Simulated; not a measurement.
# What other settings do to the phonons of GeCl2 monolayer (1T)

Which inputs matter for the phonons of GeCl2 monolayer (1T), and which break the run?

Main program and level: unnamed code; DFT PBE, scalar-relativistic, plane waves, PAW; PAW set soft_1.

## Step 1: The structure

The cell holds 3 atoms: 1 Ge and 2 Cl. Its edges and angles: a = 3.939 Å, b = 3.939 Å, c = 29.200 Å, α = 90.0°, β = 90.0°, γ = 120.0°. Vacuum lies along c.

## Step 2: Zone-centre response

The cell comes from relaxations at this level that are not shown. The zone centre comes first: it holds the modes that light can see, as far as symmetry allows. The response to a homogeneous field gives the Born charges and the dielectric tensor, and its change with displacement the Raman tensors.

The input, input.yaml:

```yaml
crystal:
  lattice:
    - [3.9388706285, 0.0, 0.0]
    - [-1.9694353142, 3.4111620265, 0.0]
    - [0.0, 0.0, 29.2]
  atoms:
    - { symbol: Ge, position: [0.0, 0.0, 0.3424657534] }
    - { symbol: Cl, position: [0.3333333333, 0.6666666667, 0.3928477718] }
    - { symbol: Cl, position: [0.6666666667, 0.3333333333, 0.2920837351] }
  periodic: [true, true, false]
kpoints:
  mp_grid: { grid: [9, 9, 1] }
hamiltonian:
  xc: pbe
  pseudopotentials: { kind: paw, paw: { folder: soft_1 } }
scf:
  occupations: { method: fixed }
output:
  eigenvalues: true
phonons:
  method: dfpt
  dielectric: true
  raman: true
```

The run is started by

```bash
$ dft run input.yaml --threads 8 --pin off --max-ram 16384MiB --backend cpu --events-out ev --progress --plain --runs-dir out
```

Numbers of over 12 decimals in the logs are rounded to 6 here.

Output:

```text
Warning: phonons.dielectric: true without phonons.rigid_motions: the static dielectric tensor ε⁰ will be withheld (ε∞, Z* and the rows of modes are given); for a crystal or a slab, whose only rigid motions are the translations, set phonons.rigid_motions: translations
Warning: crystal.symmetry: narrowed to the stabiliser of the run's FFT grids — unitary ops 12 → 6. A phonons.method: dfpt run fills in the rows of the dynamical matrix that it does not solve by its symmetry operations, which is exact only for operations that map its FFT grids onto themselves: filled in by any other, the frequencies could depend on the order in which like atoms are typed, or, by more than the grids' own error, on where the crystal sits among the grids' points. Excluded: 6 operations. The run can therefore solve more perturbations, solve them on more k-points, or both, and cost more. [rest of the remark cut]
Engine: dft, aarch64-unknown-linux-gnu
Pseudopotentials: kind: paw
Pseudopotential: Ge, paw, valence charge 14, recommended cutoff 420 eV (normal), soft_1/Ge.paw
Pseudopotential: Cl, paw, valence charge 7, recommended cutoff 420 eV (normal), soft_1/Cl.paw
Functional definition: PBE
  parameter kappa = 0.804
  parameter beta = 0.066725
  exchange = pbe_x(kappa = kappa, mu = beta*pi^2/3)
  correlation = pbe_c(beta = beta)
Crystal: 3 atoms, lattice volume = 392.335 Å³
Basis set: ecut = 420 eV, 7789 PW (Γ), exchange–correlation on 54×54×400 points (8 copies of the dense FFT grid, shifted against one another)
Bands: 18, of which v1, the nominal top of the filled ones, is band 14 counted from 1 (13 counted from 0)
Symmetry: 12 space group operations
k-points: 25 of 81 (irreducible under 2 space group operations, time reversal used)
Non-local potential: Ge, projectors of the file, l = 0: 2, l = 1: 2, l = 2: 3, l = 3: 1
Non-local potential: Cl, projectors of the file, l = 0: 2, l = 1: 2, l = 2: 1
PAW form: soft (Blöchl's): semilocal exchange-correlation on the pseudo side does not see the compensation charge
PAW one-centre angular grid: Ge, 590 points (default); XC on 64 Gauss nodes
PAW one-centre angular grid: Cl, 110 points (default); XC on 64 Gauss nodes
Initial density: superposition of atomic densities (neutral atoms: chi_scale 0, normalization atom)
Initial wavefunctions: pseudopotential atomic-orbital guess
Functional: x = pbe(κ = 0.804, μ = 0.219515), c = pbe(β = 0.066725)
SCF iter   1: F=—  HF=-6456.735876 eV  |F-HF|=—  |Δ(HF+E_count)|=         —  Δρ=1.33e-2  dr2=1.59e0  ethr=3.10e-3  ⟨swp⟩=6.4  Hψ=2502  notcnv=0  defer=40
preconditioner: auto → none  [insulator: Δε(μ)=3.143 eV  Ē_g=10.925 eV  n_scr=16 (ndim 8)  ℏωp=8.0 eV  f_vac=0.777  ε∞_Penn≈1.5]
SCF iter   2: F=—  HF=-6456.397066 eV  |F-HF|=—  |Δ(HF+E_count)|=   3.39e-1  Δρ=7.56e-3  dr2=4.03e-1  ethr=3.10e-3  ⟨swp⟩=4.2  Hψ=1182  notcnv=0  defer=37
SCF iter   3: F=—  HF=-6456.293560 eV  |F-HF|=—  |Δ(HF+E_count)|=   1.04e-1  Δρ=2.75e-3  dr2=2.47e-2  ethr=1.44e-3  ⟨swp⟩=4.5  Hψ=1188  notcnv=0  defer=44
SCF iter   4: F=—  HF=-6456.297204 eV  |F-HF|=—  |Δ(HF+E_count)|=   3.64e-3  Δρ=7.99e-4  dr2=1.58e-3  ethr=8.82e-5  ⟨swp⟩=3.9  Hψ=866  notcnv=0  defer=49
SCF iter   5: F=—  HF=-6456.297920 eV  |F-HF|=—  |Δ(HF+E_count)|=   7.16e-4  Δρ=1.37e-4  dr2=5.56e-5  ethr=5.65e-6  ⟨swp⟩=3.0  Hψ=976  notcnv=0  defer=49
SCF iter   6: F=—  HF=-6456.297953 eV  |F-HF|=—  |Δ(HF+E_count)|=   3.25e-5  Δρ=3.55e-5  dr2=2.71e-6  ethr=1.99e-7  ⟨swp⟩=2.1  Hψ=818  notcnv=0  defer=49
SCF iter   7: F=—  HF=-6456.297938 eV  |F-HF|=—  |Δ(HF+E_count)|=   1.47e-5  Δρ=9.81e-6  dr2=1.75e-7  ethr=9.68e-9  ⟨swp⟩=3.0  Hψ=1007  notcnv=0  defer=45
SCF iter   8: F=—  HF=-6456.297938 eV  |F-HF|=—  |Δ(HF+E_count)|=   2.44e-7  Δρ=9.23e-7  dr2=2.19e-9  ethr=6.26e-10  ⟨swp⟩=2.7  Hψ=811  notcnv=0  defer=45
SCF iter   9: F=—  HF=-6456.297938 eV  |F-HF|=—  |Δ(HF+E_count)|=   1.79e-9  Δρ=2.48e-7  dr2=2.39e-10  ethr=7.83e-12  ⟨swp⟩=2.7  Hψ=956  notcnv=0  defer=44
SCF iter  10: F=-6456.297938 eV  HF=-6456.297938 eV  |F-HF|=4.09e-11  |Δ(HF+E_count)|=  1.17e-10  Δρ=5.15e-8  dr2=6.17e-12  ethr=1.00e-12  ⟨swp⟩=23.6  Hψ=4753  notcnv=0
SCF 1 converged in 10 iterations: F = -6456.297938 eV  dr2 = 6.17e-12
  greatest PAW one-centre occupation: 0.999 electrons in one spin orbital (limit 2), on the Ge atom at site 0 (counted from 0), in its partial waves of l = 2
NSCF: frozen V_eff on 2 k-points
DFPT response loops at Γ: preconditioner auto → none (the input reference at scf.mixing.eps_inf says where Resta's filter doesn't serve); β = 0.50; Broyden in place of MSR1
── the response to a field inside a basis, on 14×14×2 k-points: an SCF that follows is theirs, and a resumed run solves both again ──
Bands: 15, of which v1, the nominal top of the filled ones, is band 14 counted from 1 (13 counted from 0)
k-points: 105 of 392 (irreducible under 2 space group operations, time reversal used)
Initial density: handed on by an earlier stage of this run
Initial wavefunctions: pseudopotential atomic-orbital guess (no wavefunctions were taken with the density)
Eigensolver: Dense (105 Hₖ)
SCF iter   1: F=—  HF=-6456.292846 eV  |F-HF|=—  |Δ(HF+E_count)|=         —  Δρ=5.95e-5  dr2=2.70e-6  ethr=1.00e-1
preconditioner: auto → none  [insulator: Δε(μ)=2.663 eV  Ē_g=8.977 eV  n_scr=16 (ndim 8)  ℏωp=8.0 eV  f_vac=0.780  ε∞_Penn≈1.8]
SCF iter   2: F=—  HF=-6456.292848 eV  |F-HF|=—  |Δ(HF+E_count)|=   1.87e-6  Δρ=3.02e-5  dr2=8.24e-7  ethr=9.65e-9
SCF iter   3: F=—  HF=-6456.292849 eV  |F-HF|=—  |Δ(HF+E_count)|=   8.81e-7  Δρ=7.75e-6  dr2=2.27e-7  ethr=2.94e-9
SCF iter   4: F=—  HF=-6456.292849 eV  |F-HF|=—  |Δ(HF+E_count)|=   3.57e-8  Δρ=1.85e-6  dr2=2.28e-8  ethr=8.10e-10
SCF iter   5: F=—  HF=-6456.292849 eV  |F-HF|=—  |Δ(HF+E_count)|=   2.19e-9  Δρ=5.58e-7  dr2=5.91e-10  ethr=8.13e-11
SCF iter   6: F=-6456.292849 eV  HF=-6456.292849 eV  |F-HF|=5.00e-11  |Δ(HF+E_count)|=  5.07e-10  Δρ=1.06e-7  dr2=4.28e-11  ethr=2.11e-12
SCF 1 converged in 6 iterations: F = -6456.292849 eV  dr2 = 4.28e-11
DFPT response loops at Γ: mixed as the last ones told, above
DFPT response loops at Γ: mixed as the last ones told, above
DFPT response loops at Γ: mixed as the last ones told, above
SCF converged after 10 iterations
Free energy (F): -6456.297938 eV
Harris-Foulkes:  -6456.297938 eV  (|F-HF|=4.09e-11)
Internal energy: -6456.297938 eV  (E = F + TS)
E sigma→0 (E₀):  -6456.297938 eV
Fermi energy:    -7.036514 eV
--- Per-component energies (eV) ---
  E_band       = -529.175883
  E_kinetic    = 393.516795
  E_local      = -34338.287294  (includes V_loc(G=0)·N_el)
  E_nonlocal   = 271.816609
  E_hartree    = 16859.411701
  E_xc         = -286.360531
  E_vxc        = -297.048714  (∫ρ·V_xc dr)
  E_paw        = -3320.715639  (= ΣΔE_a)
  E_vpaw       = -277.996839  (= ΣTr[D̂ρ^β])
  E_aug_tail   = 0.000239  (compensation charges beyond the density's cutoff)
  E_ewald      = 13964.320181
  E_smearing   = -0.000000  (= −TS)
  E_closure    = 0.000000  (closes the sum)
  Σ components = -6456.297938   (vs F -6456.297938, Δ=0.00e0)
--- Band table (eV; the first three rows and the last of 25) ---
  k-point 0: bands = [... 10 lower, -8.7256, -8.7256, -8.6816, -7.6798, -4.4175, -3.0004, -3.0004, -0.4790]
  k-point 1: bands = [... 10 lower, -8.8970, -8.6699, -8.6232, -7.3987, -4.0733, -3.0804, -2.8748, -0.2683]
  k-point 2: bands = [... 10 lower, -9.2708, -8.6572, -8.6069, -7.2024, -3.6617, -2.7658, -2.5957, 0.0771]
  k-point 24: bands = [... 10 lower, -9.5013, -8.9374, -8.5735, -7.1089, -2.8137, -2.5896, -2.1553, 1.0963]
--- Phonons (Γ-DFPT): 6 representative perturbations + reference, on 25 of 81 k-points (Σ response iterations 28) ---
  ASR residual: 2.579e-5 → 0.000e0 eV/Å²; symmetrization residual: 4.148e-6 eV/Å²
  The last average, over the group as it would stand without the narrowing to the FFT grids, took up to 3.194e-6 eV/Å² of the zone centre's force constants
  ASR residual per site (eV/Å²): 2.35e-5 2.58e-5 2.40e-5
  Γ frequencies (cm⁻¹): -28.49 -28.49 0.00 0.00 0.00 148.53 148.53 189.14 246.53
  ε∞ (high-frequency dielectric tensor):
        1.846798     0.000000     0.000000
        0.000000     1.846798     0.000000
       -0.000000     0.000000     1.143466
  α∞ (the layer's polarisability for a field applied outside it; Å, Gaussian; ε∞ is over the cell's 29.200 Å):
        1.967673     0.000000     0.000000
        0.000000     1.967673     0.000000
       -0.000000     0.000000     0.333366
  ε⁰ (static dielectric tensor): not given — the deck does not say what the cell's rigid motions are, and on a molecule in a box or a wire the rigid rotations would enter the sum over the modes at Γ. For a crystal or a slab, whose only rigid motions are the translations, set phonons.rigid_motions: translations.
  Born effective charges Z* (e; rows j = field, columns β = displacement):
    site 0:
         4.21512    0.00000   -0.00000
         0.00000    4.21512    0.00000
        -0.00000    0.00000    0.46692
    site 1:
        -2.10756   -0.00000    0.00000
        -0.00000   -2.10756   -0.00000
         0.00000   -0.00000   -0.23346
    site 2:
        -2.10756   -0.00000    0.00000
        -0.00000   -2.10756   -0.00000
        -0.00000   -0.00000   -0.23346
  Z* charge neutrality: 4.196e-6 e pre-enforcement
  k-mesh period / interband length: 35.4 Å / 1.62 Å = 21.83 at k = (0.0000, 0.0000, 0.0000), direct gap 3.262 eV — 14 or more, which is no proof of convergence; an axis of the mesh has one division: compare the results on two meshes, or along an axis of vacuum in a longer cell
  Raman tensors (in the event stream and the table raman_tensors.tsv): an entry may err by 1.3e-2 Å², one of the second-order susceptibility by 4.6e-20 pm/V (basis, points and sum rule); their sum over the sites missed zero by 2.220e-16 Å² ahead of its enforcement
  optical modes at Γ without the LO–TO term, one row a degenerate level:
      ω (cm⁻¹)  modes    IR ((D/Å)²/amu)  static Raman (Å⁴/amu)  depolarisation
        -28.49      2            22.8503                 0.0000               —
        148.53      2             0.0000                20.5815           0.750
        189.14      1             0.0000                 3.5217           0.005
        246.53      1             0.1402                 0.0000               —
```

Elapsed: 3.8 min, on 8 threads of Arm Neoverse V2, shared host; peak memory 4 GiB; 29 min of CPU time.

The column dr2 measures how far the density is from self-consistency, as an energy; F and HF (Harris–Foulkes) agree once it is small.

Numbers from this step:

- gap on the k-mesh: 2.619 eV
- sum-rule residual before enforcement: 2.58e-5 eV/Å²
- miss of the charge sum rule: 4.20e-6 e
- point group: -3m
- area per atom: 4.479 Å²
- highest optical mode at the zone centre (no LO-TO term): 246.5 cm⁻¹
- lowest optical zone-centre mode: -28.49 cm⁻¹
- largest Born charge (third of the trace): 2.966 e

Without the LO-TO term. Patterns of degenerate modes are one choice out of their space. Modes at Γ, with each element's share of the kinetic energy (negative means imaginary):

```csv
mode,frequency (cm⁻¹),symmetry,Ge %,Cl %
1,-28.5,Eu,49,51
2,-28.5,Eu,49,51
3,0.0,acoustic,51,49
4,0.0,acoustic,51,49
5,0.0,acoustic,51,49
6,148.5,Eg,0,100
7,148.5,Eg,0,100
8,189.1,A1g,0,100
9,246.5,A2u,49,51
```

Displacements in mode 2 (-28.5 cm⁻¹), the largest set to 1:
```
Ge1  0.00  0.98  0.00
Cl2  0.00 -1.00  0.00
Cl3  0.00 -1.00  0.00
```

Displacements in mode 9 (246.5 cm⁻¹), the largest set to 1:
```
Ge1  0.00  0.00  0.98
Cl2  0.00  0.00 -1.00
Cl3  0.00  0.00 -1.00
```

Before it was imposed, the acoustic sum rule was missed by 2.6e-5 eV/Å² and the charge sum rule by 4.2e-6 e. Small misses are needed for a sound result but don't prove that mesh and cutoff are converged. The lowest optical mode is imaginary, 28.5i cm⁻¹, so the energy falls along it.

## Step 3: Response at finite wavevector

Stability and thermal properties need the whole zone. Linear response on a 3×3×1 q mesh gives force constants as far as a supercell of that size would, and the tensors from the zone-centre run are typed in so that the long-range dipole term is interpolated apart.

input.yaml, the sections that differ from step 2:

```yaml
phonons:
  method: dfpt
  qmesh: [3, 3, 1]
  temperatures: { t_max: 1000, t_step: 50 }
  qpath:
    path:
      - [0.0, 0.0, 0.0]
      - [0.5, 0.0, 0.0]
      - [0.33333333, 0.33333333, 0.0]
      - [0.0, 0.0, 0.0]
    npoints: 10
  isolated: true
  non_analytic_term:
    high_frequency_dielectric_tensor: [[1.8468, 0.0, 0.0], [0.0, 1.8468, 0.0], [0.0, 0.0, 1.1435]]
    born_effective_charges:
      - { species: Ge, tensor: [[4.2151, 0.0, 0.0], [0.0, 4.2151, 0.0], [0.0, 0.0, 0.4669]] }
      - { species: Cl, tensor: [[-2.1076, 0.0, 0.0], [0.0, -2.1076, 0.0], [0.0, 0.0, -0.2335]] }
      - { species: Cl, tensor: [[-2.1076, 0.0, 0.0], [0.0, -2.1076, 0.0], [0.0, 0.0, -0.2335]] }
    source: "zone-centre run at this cell"
# crystal, kpoints, hamiltonian, scf, output: as in step 2
```

Output:

```text
Warning: phonons: the dynamical matrix that this run interpolates holds no multipole term above the dipole-dipole one, and a site of this crystal is no centre of inversion, so its interpolated transverse optical and acoustic branches and sound speeds can stay off near Gamma, and the density of states and the thermodynamics with them. What a run solves at a wave vector of phonons.qpoints, Gamma apart, where the deck admits one, is free of this, and under fd what a larger phonons.supercell samples
[...]
Crystal: 3 atoms, lattice volume = 392.335 Å³
Basis set: ecut = 420 eV, 7789 PW (Γ), exchange–correlation on 54×54×400 points (8 copies of the dense FFT grid, shifted against one another)
Bands: 18, of which v1, the nominal top of the filled ones, is band 14 counted from 1 (13 counted from 0)
Symmetry: 12 space group operations
k-points: 12 of 81 (irreducible under 6 space group operations, time reversal used)
[...]
SCF iter   1: F=—  HF=-6456.735860 eV  |F-HF|=—  |Δ(HF+E_count)|=         —  Δρ=1.33e-2  dr2=1.59e0  ethr=3.10e-3  ⟨swp⟩=6.3  Hψ=1185  notcnv=0  defer=19
[...]
SCF iter  11: F=-6456.297938 eV  HF=-6456.297938 eV  |F-HF|=3.64e-12  |Δ(HF+E_count)|=  1.46e-11  Δρ=9.49e-9  dr2=2.59e-13  ethr=1.00e-12  ⟨swp⟩=20.9  Hψ=2139  notcnv=0
SCF 1 converged in 11 iterations: F = -6456.297938 eV  dr2 = 2.59e-13
[...]
NSCF: frozen V_eff on 12 k-points
[...]
DFPT response loops at q = (0, 0, 0) (fractional): preconditioner auto → none (the input reference at scf.mixing.eps_inf says where Resta's filter doesn't serve); β = 0.50; Broyden in place of MSR1
[...]
SCF converged after 11 iterations
Free energy (F): -6456.297938 eV
[...]
Internal energy: -6456.297938 eV  (E = F + TS)
E sigma→0 (E₀):  -6456.297938 eV
Fermi energy:    -7.036514 eV
[...]
--- Band table (eV; the first three rows and the last of 12) ---
  k-point 0: bands = [... 10 lower, -8.7256, -8.7256, -8.6816, -7.6798, -4.4175, -3.0004, -3.0004, -0.4790]
  k-point 1: bands = [... 10 lower, -8.8970, -8.6699, -8.6232, -7.3987, -4.0733, -3.0804, -2.8748, -0.2683]
  k-point 2: bands = [... 10 lower, -9.2708, -8.6572, -8.6069, -7.2024, -3.6617, -2.7658, -2.5957, 0.0771]
  k-point 11: bands = [... 10 lower, -10.0854, -8.7391, -8.7391, -7.0365, -2.3844, -2.3844, -2.0307, 1.6787]
--- Phonons (Γ-DFPT): 6 representative perturbations + reference (Σ response iterations 27) ---
  ASR residual: 1.687e-5 → 0.000e0 eV/Å²; symmetrization residual: 5.921e-6 eV/Å²
[...]
ASR residual per site (eV/Å²): 1.69e-5 1.21e-5 6.60e-6
  Γ frequencies (cm⁻¹): -28.49 -28.49 0.00 0.00 0.00 148.53 148.53 189.14 246.53
--- Phonons (arbitrary-q DFPT): 3 irreducible q on the 3×3×1 mesh ---
  q = [0.0000, 0.0000, 0.0000] (star 1, of the zone-centre solve; hermiticity 1.48e-6, symmetrization 7.71e-11, taken by the last average 3.57e-7): -28.49 -28.49 -0.00 -0.00 0.00 148.53 148.53 189.14 246.53
  q = [0.0000, 0.3333, 0.0000] (star 6, 9 solved perturbations on 45 of 81 k-point pairs; hermiticity 1.37e-6, symmetrization 5.03e-10, taken by the last average 1.72e-6): -69.28 -8.11 62.27 62.61 97.91 140.03 174.94 185.52 221.41
  q = [0.3333, 0.3333, 0.0000] (star 2, 6 solved perturbations in 192 linear systems a pass and spin channel, the states on 45 of 81 k-point pairs; hermiticity 1.49e-6, symmetrization 9.37e-7, taken by the last average 1.22e-6): -86.40 59.22 101.62 101.62 108.57 108.57 170.91 170.91 189.04
  sum rule: each row above includes the acoustic sum rule's correction from the zone centre's row sums; it moved no ω² by more than (0.31 cm⁻¹)²
  mesh force constants: q→R imaginary residual 0.00e0; ASR residual 1.687e-5 → 0.000e0 eV/Å²; symmetrization residual 3.109e-15 eV/Å²
  interpolated dispersion: 31 rows × 9 modes
  density of states and harmonic sums: on the 18×18×1 q-mesh, interpolated from the force constants of a 3×3×1 supercell (with the dipole–dipole term of supplied tensors)
  largest difference from the sums on the solved wave vectors: F 2.19e-1 eV, S 2.91e-4 and C_V 7.15e-5 eV/K
  zero-point energy: 0.060398 eV/cell   skipped modes (ω ≤ 0): 51, of them read as no rigid motion or as one in doubt: 48 (1.272e0 modes/cell left out, lowest -91.22 cm⁻¹)   left out of the sums: 1.42e-1 of the cell's modes: C_V's classical limit lies that fraction below 3 k_B per atom; for a crystal, a wire or a layer, F and S can be off by more, and a phonons.interpolated_qmesh denser along its periods is the remedy for the sampling
```

It took 75 s on 8 threads; peak memory 1.6 GiB.

This step gave:

```yaml
sum_rule_residual_before_enforcement: 1.69e-5 eV/Å²
lowest_frequency_on_the_path: -91.22 cm⁻¹
highest_frequency_on_the_path_or_at_a_solved_wavevector: 246.5 cm⁻¹
lowest_mode_on_the_q_mesh_acoustic_modes_at_gamma_apart: -86.4 cm⁻¹
```

Frequencies (cm⁻¹) solved at each irreducible wavevector; negative means imaginary. Frequencies by wavevector, by row:

```csv
q in reciprocal lattice units,star,mode 1,mode 2,mode 3,mode 4,mode 5,mode 6,mode 7,mode 8,mode 9
0 0 0,1,-28.5,-28.5,0,0,0,148.5,148.5,189.1,246.5
0 0.3333 0,6,-69.3,-8.1,62.3,62.6,97.9,140,174.9,185.5,221.4
0.3333 0.3333 0,2,-86.4,59.2,101.6,101.6,108.6,108.6,170.9,170.9,189
```

Symmetry leaves 3 wavevectors to solve. The lowest mode among them, the acoustic zeros apart, lies at q = (0.333, 0.333, 0) and is imaginary, 86.4i cm⁻¹, so the energy falls along it. Between them the interpolated path dips to 91i cm⁻¹.

## Step 4: Test: Anderson mixing at beta 1.5

The change under test: Anderson mixing at beta 1.5. Strong mixing can keep the SCF from settling. Against the base run the input also has no typed dielectric and Born tensors, no q mesh and a cap on SCF iterations.

This step: DFT PBE, scalar-relativistic, plane waves, PAW.

input.yaml, the sections that differ from step 3:

```yaml
scf:
  occupations: { method: fixed }
  max_iter: 100
  mixing: { algorithm: anderson, beta: 1.5, ndim: 1, preconditioner: none }
phonons:
  method: dfpt
# crystal, kpoints, hamiltonian, output: as in step 3
```

Output:

```text
Error: invalid value for `scf.mixing.beta`: must be finite and in (0, 1]; got 1.5
```

Wall time 0.02 s (8 threads); peak memory 0.033 GiB.

The input was rejected at the start.

The program's message: “Error: invalid value for `scf.mixing.beta`: must be finite and in (0, 1]; got 1.5”

The fault put into the input: mixing far too strong.

(Part 1 of 2 ends here.)

[Logs are printed without paths, hosts, clocks, repeated set-up lines and the standing remarks that a program may print on its own settings, such as how far it seeks lower states.]

[Hosts, paths, dates, database ids (printed as entryN), source tags and the programs' standing remarks are cut or masked in the printed files.]
